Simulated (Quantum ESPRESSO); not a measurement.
# Cu3TeF (invented, antiperovskite type): band edges, effective masses and transport, part 2 of 6

Wanted: the gap, valleys, effective masses and constant-relaxation-time transport of Cu3TeF (invented, antiperovskite type).

Quantum ESPRESSO 7.5; DFT PBEsol, scalar-relativistic, plane waves, GBRV ultrasoft pseudopotentials.

So far. Step 2 (A first look on a coarse mesh): The cell starts stretched (-6.9 GPa), and the mesh shows no gap.

### Step 3. Relaxation

Band edges move by tens of meV for each per cent of volume, so cell and ions are relaxed before anything is read from the bands.

Contents of relax.in:

```
 &control
    calculation='vc-relax',
    prefix='x',
    outdir='./tmp',
    pseudo_dir='./pseudo',
    tprnfor=.true.,
    tstress=.true.,
    forc_conv_thr=2.0d-05,
    etot_conv_thr=1.0d-07,
    nstep=40,
 /
 &system
    ibrav=0,
    nat=5,
    ntyp=3,
    ecutwfc=45.0,
    ecutrho=270.0,
    occupations='smearing',
    smearing='mv',
    degauss=0.02,
 /
 &electrons
    conv_thr=1.0d-11,
    mixing_beta=0.7,
    electron_maxstep=100,
 /
 &ions
 /
 &cell
    press_conv_thr=0.1,
 /
ATOMIC_SPECIES
 F      18.9984  F.upf
 Te    127.6000  Te.upf
 Cu     63.5460  Cu.upf
CELL_PARAMETERS angstrom
     5.960000000    0.000000000    0.000000000
     0.000000000    5.960000000    0.000000000
     0.000000000    0.000000000    5.960000000
ATOMIC_POSITIONS crystal
 F      0.000000000   0.000000000   0.000000000
 Te     0.500000000   0.500000000   0.500000000
 Cu     0.500000000   0.500000000   0.000000000
 Cu     0.500000000   0.000000000   0.500000000
 Cu     0.000000000   0.500000000   0.500000000
K_POINTS automatic
 6 6 6 0 0 0
```

Launch:

```bash
$ OMP_NUM_THREADS=1 mpirun -n 4 pw.x -nk 4 -in relax.in > relax.out
```

Output:

```text
[banner, memory and clock lines left out]
Program PWSCF v.7.5

     Message from routine setup:
     using ibrav=0 with symmetry is DISCOURAGED, use correct ibrav instead

     G-vector sticks info

     bravais-lattice index     =            0
     lattice parameter (alat)  =      11.2628  a.u.
     unit-cell volume          =    1428.6814 (a.u.)^3
     number of atoms/cell      =            5
     number of atomic types    =            3
     number of electrons       =        70.00
     number of Kohn-Sham states=           42
     kinetic-energy cutoff     =      45.0000  Ry
     charge density cutoff     =     270.0000  Ry
     scf convergence threshold =      1.0E-11
     mixing beta               =       0.7000
     number of iterations used =            8  plain     mixing
     energy convergence thresh.=      1.0E-07
     force convergence thresh. =      2.0E-05
     press convergence thresh. =      1.0E-01
     Exchange-correlation= SLA  PW   PSX  PSC
                           (   1   4  10   8   0   0   0)
     nstep                     =           40

     celldm(1)=  11.262768  celldm(2)=   0.000000  celldm(3)=   0.000000
     celldm(4)=   0.000000  celldm(5)=   0.000000  celldm(6)=   0.000000

     crystal axes: (cart. coord. in units of alat)
               a(1) = (   1.000000   0.000000   0.000000 )
               a(2) = (   0.000000   1.000000   0.000000 )
               a(3) = (   0.000000   0.000000   1.000000 )

     reciprocal axes: (cart. coord. in units 2 pi/alat)
               b(1) = (  1.000000  0.000000  0.000000 )
               b(2) = (  0.000000  1.000000  0.000000 )
               b(3) = (  0.000000  0.000000  1.000000 )

     PseudoPot. # 1 for F  read from file:
     ./pseudo/F.upf
     Pseudo is Ultrasoft, Zval =  7.0
     Using radial grid of  799 points,  4 beta functions with:
                l(1) =   0
                l(2) =   0
                l(3) =   1
                l(4) =   1
     Q(r) pseudized with  8 coefficients,  rinner =    0.950   0.950   0.950

     PseudoPot. # 2 for Te read from file:
     ./pseudo/Te.upf
     Pseudo is Ultrasoft + core correction, Zval =  6.0
     Using radial grid of  891 points,  5 beta functions with:
                l(1) =   0
                l(2) =   0
                l(3) =   1
                l(4) =   1
                l(5) =   2
     Q(r) pseudized with  6 coefficients,  rinner =    1.800   1.800   1.800
                                                       1.800   1.800

     PseudoPot. # 3 for Cu read from file:
     ./pseudo/Cu.upf
     Pseudo is Ultrasoft + core correction, Zval = 19.0
     Using radial grid of  867 points,  6 beta functions with:
                l(1) =   0
                l(2) =   0
                l(3) =   1
                l(4) =   1
                l(5) =   2
                l(6) =   2
     Q(r) pseudized with  8 coefficients,  rinner =    1.150   1.150   1.150
                                                       1.150   1.150

     atomic species   valence    mass     pseudopotential
     F                 7.00    18.99840     F ( 1.00)
     Te                6.00   127.60000     Te( 1.00)
     Cu               19.00    63.54600     Cu( 1.00)

     48 Sym. Ops., with inversion, found

   Cartesian axes

     site n.     atom                  positions (alat units)
         1        F      tau(   1) = (   0.0000000   0.0000000   0.0000000  )
         2        Te     tau(   2) = (   0.5000000   0.5000000   0.5000000  )
         3        Cu     tau(   3) = (   0.5000000   0.5000000   0.0000000  )
         4        Cu     tau(   4) = (   0.5000000   0.0000000   0.5000000  )
         5        Cu     tau(   5) = (   0.0000000   0.5000000   0.5000000  )

     number of k points=    20  Marzari-Vanderbilt smearing, width (Ry)=  0.0200
                       cart. coord. in units 2pi/alat
        k(    1) = (   0.0000000   0.0000000   0.0000000), wk =   0.0092593
        k(    2) = (   0.0000000   0.0000000   0.1666667), wk =   0.0555556
        k(    3) = (   0.0000000   0.0000000   0.3333333), wk =   0.0555556
        k(    4) = (   0.0000000   0.0000000  -0.5000000), wk =   0.0277778
        k(    5) = (   0.0000000   0.1666667   0.1666667), wk =   0.1111111
        k(    6) = (   0.0000000   0.1666667   0.3333333), wk =   0.2222222
        k(    7) = (   0.0000000   0.1666667  -0.5000000), wk =   0.1111111
        k(    8) = (   0.0000000   0.3333333   0.3333333), wk =   0.1111111
        k(    9) = (   0.0000000   0.3333333  -0.5000000), wk =   0.1111111
        k(   10) = (   0.0000000  -0.5000000  -0.5000000), wk =   0.0277778
        k(   11) = (   0.1666667   0.1666667   0.1666667), wk =   0.0740741
        k(   12) = (   0.1666667   0.1666667   0.3333333), wk =   0.2222222
        k(   13) = (   0.1666667   0.1666667  -0.5000000), wk =   0.1111111
        k(   14) = (   0.1666667   0.3333333   0.3333333), wk =   0.2222222
        k(   15) = (   0.1666667   0.3333333  -0.5000000), wk =   0.2222222
        k(   16) = (   0.1666667  -0.5000000  -0.5000000), wk =   0.0555556
[...]
Dense  grid:   107111 G-vectors     FFT dimensions: (  60,  60,  60)

     Smooth grid:    58077 G-vectors     FFT dimensions: (  50,  50,  50)

     Initial potential from superposition of free atoms

     starting charge      66.9998, renormalised to      70.0000
     Starting wfcs are   47 randomized atomic wfcs

     per-process dynamical memory:   102.2 Mb

     Self-consistent Calculation

     iteration #  1     ecut=    45.00 Ry     beta= 0.70
     Davidson diagonalization with overlap
     ethr =  1.00E-02,  avg # of iterations =  3.6

     total energy              =   -1275.25327227 Ry
     estimated scf accuracy    <      12.73665869 Ry

     iteration #  2     ecut=    45.00 Ry     beta= 0.70
     Davidson diagonalization with overlap
     ethr =  1.00E-02,  avg # of iterations =  3.3

     total energy              =   -1278.35868297 Ry
     estimated scf accuracy    <      61.73915049 Ry

     iteration #  3     ecut=    45.00 Ry     beta= 0.70
     Davidson diagonalization with overlap
     ethr =  1.00E-02,  avg # of iterations =  2.0

     total energy              =   -1284.68037503 Ry
     estimated scf accuracy    <      13.31999343 Ry

     iteration #  4     ecut=    45.00 Ry     beta= 0.70
     Davidson diagonalization with overlap
     ethr =  1.00E-02,  avg # of iterations =  2.0

     WARNING: integrated charge=    70.00005909, expected=    70.00000000

     total energy              =   -1285.15340149 Ry
     estimated scf accuracy    <       3.31167041 Ry

[...]
cart. coord. in units 2pi/alat
[...]
k(   13) = (   0.2068828   0.2068828  -0.6206483), wk =   0.1111111
        k(   14) = (   0.2068828   0.4137655   0.4137655), wk =   0.2222222
        k(   15) = (   0.2068828   0.4137655  -0.6206483), wk =   0.2222222
        k(   16) = (   0.2068828  -0.6206483  -0.6206483), wk =   0.0555556
        k(   17) = (   0.4137655   0.4137655   0.4137655), wk =   0.0740741
        k(   18) = (   0.4137655   0.4137655  -0.6206483), wk =   0.1111111
        k(   19) = (   0.4137655  -0.6206483  -0.6206483), wk =   0.0555556
        k(   20) = (  -0.6206483  -0.6206483  -0.6206483), wk =   0.0092593

     Dense  grid:    56019 G-vectors     FFT dimensions: (  48,  48,  48)

     Smooth grid:    30551 G-vectors     FFT dimensions: (  40,  40,  40)

     Initial potential from superposition of free atoms

     starting charge      66.9998, renormalised to      70.0000
     Starting wfcs are   47 randomized atomic wfcs

     per-process dynamical memory:    60.3 Mb

     Self-consistent Calculation

[...]
c_bands:  3 eigenvalues not converged
[...]
Minimization algorithm failed to find Fermi energy: reverting to bisection
     Possible cause: smearing is larger than the electronic band-gap.

[...]
WARNING: integrated charge=    70.00001248, expected=    70.00000000

[...]
total energy              =   -1285.19631186 Ry
[...]
iteration # 18     ecut=    45.00 Ry     beta= 0.70
     Davidson diagonalization with overlap
     ethr =  1.76E-10,  avg # of iterations =  2.4

     total energy              =   -1285.19631185 Ry
     estimated scf accuracy    <       0.00000003 Ry

     iteration # 19     ecut=    45.00 Ry     beta= 0.70
     Davidson diagonalization with overlap
     ethr =  4.63E-11,  avg # of iterations =  3.5

     total energy              =   -1285.19631186 Ry
     estimated scf accuracy    <          1.9E-10 Ry

     iteration # 20     ecut=    45.00 Ry     beta= 0.70
     Davidson diagonalization with overlap
     ethr =  2.70E-13,  avg # of iterations =  4.8

     total energy              =   -1285.19631186 Ry
     estimated scf accuracy    <          2.0E-10 Ry

     iteration # 21     ecut=    45.00 Ry     beta= 0.70
     Davidson diagonalization with overlap
     ethr =  2.70E-13,  avg # of iterations =  3.6

     total energy              =   -1285.19631186 Ry
     estimated scf accuracy    <          2.1E-11 Ry

     iteration # 22     ecut=    45.00 Ry     beta= 0.70
     Davidson diagonalization with overlap
     ethr =  1.00E-13,  avg # of iterations =  1.0

     total energy              =   -1285.19631186 Ry
     estimated scf accuracy    <          4.3E-12 Ry

     iteration # 23     ecut=    45.00 Ry     beta= 0.70
     Davidson diagonalization with overlap
     ethr =  1.00E-13,  avg # of iterations =  1.0

     total energy              =   -1285.19631186 Ry
     estimated scf accuracy    <          2.6E-12 Ry

     iteration # 24     ecut=    45.00 Ry     beta= 0.70
     Davidson diagonalization with overlap
     ethr =  1.00E-13,  avg # of iterations =  1.0

     total energy              =   -1285.19631186 Ry
     estimated scf accuracy    <          6.4E-13 Ry

     iteration # 25     ecut=    45.00 Ry     beta= 0.70
     Davidson diagonalization with overlap
     ethr =  1.00E-13,  avg # of iterations =  1.0

     End of self-consistent calculation

[...]
k = 0.0000 0.0000 0.4138 (  3824 PWs)   bands (ev):

[...]
k = 0.0000 0.0000-0.6206 (  3804 PWs)   bands (ev):

[...]
k = 0.0000 0.2069 0.2069 (  3820 PWs)   bands (ev):

[...]
k = 0.0000 0.2069 0.4138 (  3817 PWs)   bands (ev):

[...]
k = 0.0000 0.2069-0.6206 (  3808 PWs)   bands (ev):

[...]
k = 0.0000 0.4138 0.4138 (  3790 PWs)   bands (ev):

[...]
k = 0.0000 0.4138-0.6206 (  3800 PWs)   bands (ev):

[...]
k = 0.0000-0.6206-0.6206 (  3836 PWs)   bands (ev):

[...]
k = 0.2069 0.2069 0.2069 (  3809 PWs)   bands (ev):

[...]
k = 0.2069 0.2069 0.4138 (  3819 PWs)   bands (ev):

[...]
k = 0.2069 0.2069-0.6206 (  3810 PWs)   bands (ev):

  -106.1258-106.1258-106.1257 -63.9133 -63.9120 -63.9113 -63.6168 -63.6167
[...]
12.0206  12.7847

          k = 0.2069 0.4138 0.4138 (  3796 PWs)   bands (ev):

  -106.1258-106.1257-106.1257 -63.9136 -63.9118 -63.9111 -63.6169 -63.6167
[...]
10.3473  13.1739

          k = 0.2069 0.4138-0.6206 (  3810 PWs)   bands (ev):

  -106.1258-106.1258-106.1257 -63.9137 -63.9118 -63.9109 -63.6170 -63.6167
[...]
12.3227  13.1826

          k = 0.2069-0.6206-0.6206 (  3780 PWs)   bands (ev):

  -106.1258-106.1258-106.1257 -63.9138 -63.9118 -63.9107 -63.6171 -63.6167
[...]
12.4444  12.4444

          k = 0.4138 0.4138 0.4138 (  3782 PWs)   bands (ev):

  -106.1258-106.1257-106.1257 -63.9141 -63.9111 -63.9111 -63.6170 -63.6169
[...]
10.6076  14.9258

          k = 0.4138 0.4138-0.6206 (  3818 PWs)   bands (ev):

  -106.1258-106.1258-106.1258 -63.9142 -63.9111 -63.9109 -63.6170 -63.6170
[...]
12.7949  13.2223

          k = 0.4138-0.6206-0.6206 (  3800 PWs)   bands (ev):

  -106.1258-106.1258-106.1258 -63.9144 -63.9110 -63.9107 -63.6171 -63.6170
   -63.6170 -63.6158 -63.6158 -63.6157 -14.0838  -7.0881  -0.7320  -0.7320
    -0.3817   2.9942   2.9942   3.0375   3.0756   3.0756   3.1211   3.2691
     3.4867   3.4867   3.5471   3.5979   3.6266   3.7556   3.7556   3.9518
     4.3690   4.4996   4.4996   7.3144   7.9189   7.9189  10.0206  12.4573
    12.9364  12.9364

          k =-0.6206-0.6206-0.6206 (  3840 PWs)   bands (ev):

  -106.1258-106.1258-106.1258 -63.9146 -63.9107 -63.9107 -63.6171 -63.6171
   -63.6171 -63.6157 -63.6157 -63.6157 -14.0834  -7.0088  -0.7352  -0.7352
    -0.7352   3.0139   3.0139   3.0139   3.1002   3.1002   3.1002   3.2812
     3.6215   3.6215   3.6215   3.6252   3.6252   3.7758   3.7758   3.7758
     4.3850   4.3850   4.3850   7.5226   7.5226   7.5226  12.4748  12.4748
    13.0726  13.0726

     the Fermi energy is     5.8302 ev

!    total energy              =   -1285.19631186 Ry
     estimated scf accuracy    <          6.7E-14 Ry
     smearing contrib. (-TS)   =       0.00000001 Ry
     internal energy E=F+TS    =   -1285.19631187 Ry

     The total energy is F=E-TS. E is the sum of the following terms:
     one-electron contribution =   -1195.06952470 Ry
     hartree contribution      =     618.82191764 Ry
     xc contribution           =    -138.76076672 Ry
     ewald contribution        =    -570.18793809 Ry

     convergence has been achieved in  25 iterations

     Forces acting on atoms (cartesian axes, Ry/au):

     atom    1 type  1   force =     0.00000000    0.00000000    0.00000000
     atom    2 type  2   force =     0.00000000    0.00000000    0.00000000
     atom    3 type  3   force =     0.00000000    0.00000000    0.00000000
     atom    4 type  3   force =     0.00000000    0.00000000    0.00000000
     atom    5 type  3   force =     0.00000000    0.00000000    0.00000000

     Total force =     0.000000     Total SCF correction =     0.000000

     Computing stress (Cartesian axis) and pressure

          total   stress  (Ry/bohr**3)                   (kbar)     P=       -1.88
  -0.00001279   0.00000000   0.00000000           -1.88        0.00        0.00
   0.00000000  -0.00001279   0.00000000            0.00       -1.88        0.00
   0.00000000   0.00000000  -0.00001279            0.00        0.00       -1.88

     XML data file, charge density, pseudopotentials, collected wavefunctions
```

It took 12 min on 4 MPI ranks of Arm Neoverse V1, shared host; peak memory 0.24 GiB.

The steps of the relaxation:

```csv
step,energy less that of the first step (eV),largest force (eV/Å),volume (Å³)
1,0.0000,0.0000,211.71
2,-0.3273,0.0000,204.31
3,-0.8272,0.0000,193.54
4,-1.5836,0.0000,178.10
5,-2.6750,0.0000,156.52
6,-4.0718,0.0000,127.53
7,-3.7853,0.0000,93.76
8,-4.3874,0.0000,112.98
9,-4.3941,0.0000,109.93
10,-4.3950,0.0000,110.72
11,-4.3950,0.0000,110.69
12,-4.3950,0.0000,110.69
13,-4.2875,0.0000,110.69
```

```csv
cell as run,before,after,change
a (Å),5.960,4.801,-19.4 %
b (Å),5.960,4.801,-19.4 %
c (Å),5.960,4.801,-19.4 %
volume (Å³/atom),42.34,22.14,-47.7 %
```

Numbers from this step:

| Item | Value |
| --- | --- |
| free energy | -17485.9866 eV |
| energy per atom | -3497.1973 eV |
| volume per atom | 22.14 Å³ |
| pressure | -0.1880 GPa |
| gap on the ground-state mesh | 1.901 eV |

The cell shrank by 47.7 % in volume.

(Part 2 of 6 ends here.)

[Launcher and loader lines and one remark on files are left out of these logs.]

[Logs are printed without paths, hosts, clocks, repeated set-up lines and the standing remarks that a program may print on its own settings, such as how far it seeks lower states.]

[Hosts, paths, dates, database ids (printed as entryN), source tags and the programs' standing remarks are cut or masked in the printed files.]
